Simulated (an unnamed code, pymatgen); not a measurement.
# Powder pattern of AsSF

Space group P3m1 (no. 156), a = 3.5041 Å, c = 5.1876 Å.

| site | atom | x | y | z |
| --- | --- | --- | --- | --- |
| 1a | As | 0 | 0 | 0.9775 |
| 1b | S | 1/3 | 2/3 | 0.2432 |
| 1c | F | 2/3 | 1/3 | 0.7670 |

The structure is made up (other elements in a known structure type) and was relaxed with DFT (r2SCAN) in that symmetry; it need not be stable.

Q: Which lines appear with neutrons of λ = 2.41 Å between 0° and 90°, and how strong are they (lines of intensity 2 or more; no thermal factor)?

```csv
2θ (°),d (Å),I,hkl
26.863,5.1876,42.9,001
46.792,3.0346,8.0,100
54.779,2.6194,100.0,011
55.364,2.5938,2.1,002
75.345,1.9717,82.3,012
86.908,1.7520,67.7,110
```

The strongest lines are 011 at 54.78°, 012 at 75.34° and 110 at 86.91°. These are simulated lines (pymatgen; kinematic powder neutron diffraction, constant wavelength, bound coherent scattering lengths of natural elements, Lorentz factor 1/(sin² θ cos θ), nuclear scattering alone). In this Laue class inequivalent planes fall at the same angle; a line is named by one strong member, which may differ between radiations.

Intensity goes as |F|² × multiplicity × Lorentz factor, with F = Σ b exp(−B s²) × Σ exp 2πi(hx + ky + lz) over the elements, s = sin θ/λ (b in fm):

| hkl | s (Å⁻¹) | As: b·T × phase sum | S: b·T × phase sum | F: b·T × phase sum | abs F | m | L | I |
| --- | --- | --- | --- | --- | --- | --- | --- | --- |
| 011 | 0.191 | 6.58 × (0.99-0.14i) | 2.85 × (0.84-0.54i) | 5.65 × (0.81+0.59i) | 13.5 | 6 | 5.3 | 100.0 |
| 100 | 0.165 | 6.58 × (1.00) | 2.85 × (-0.50+0.87i) | 5.65 × (-0.50-0.87i) | 3.4 | 6 | 6.9 | 8.1 |
| 002 | 0.193 | 6.58 × (0.96-0.28i) | 2.85 × (-1.00+0.09i) | 5.65 × (-0.98-0.21i) | 3.5 | 2 | 5.2 | 2.2 |

For 011, |F| is 90 % of what all atoms in phase would give; for 100 it is 22 %.

Measured cost of the runs behind these results (AsSF), all on 4 threads of Intel Xeon 6975P-C (Granite Rapids), shared host:

| program | run | level | atoms | k-mesh | cutoff | wall time |
| --- | --- | --- | --- | --- | --- | --- |
| pymatgen | neutron powder pattern | – | – | – | – | 1.4 s |
| unnamed code | cell relaxation | r2SCAN | 3 | 8×8×5 | 500 eV | 19 s |

[Logs are printed without paths, hosts, clocks, repeated set-up lines and the standing remarks that a program may print on its own settings, such as how far it seeks lower states.]

[A formula made up here can match a known compound.]
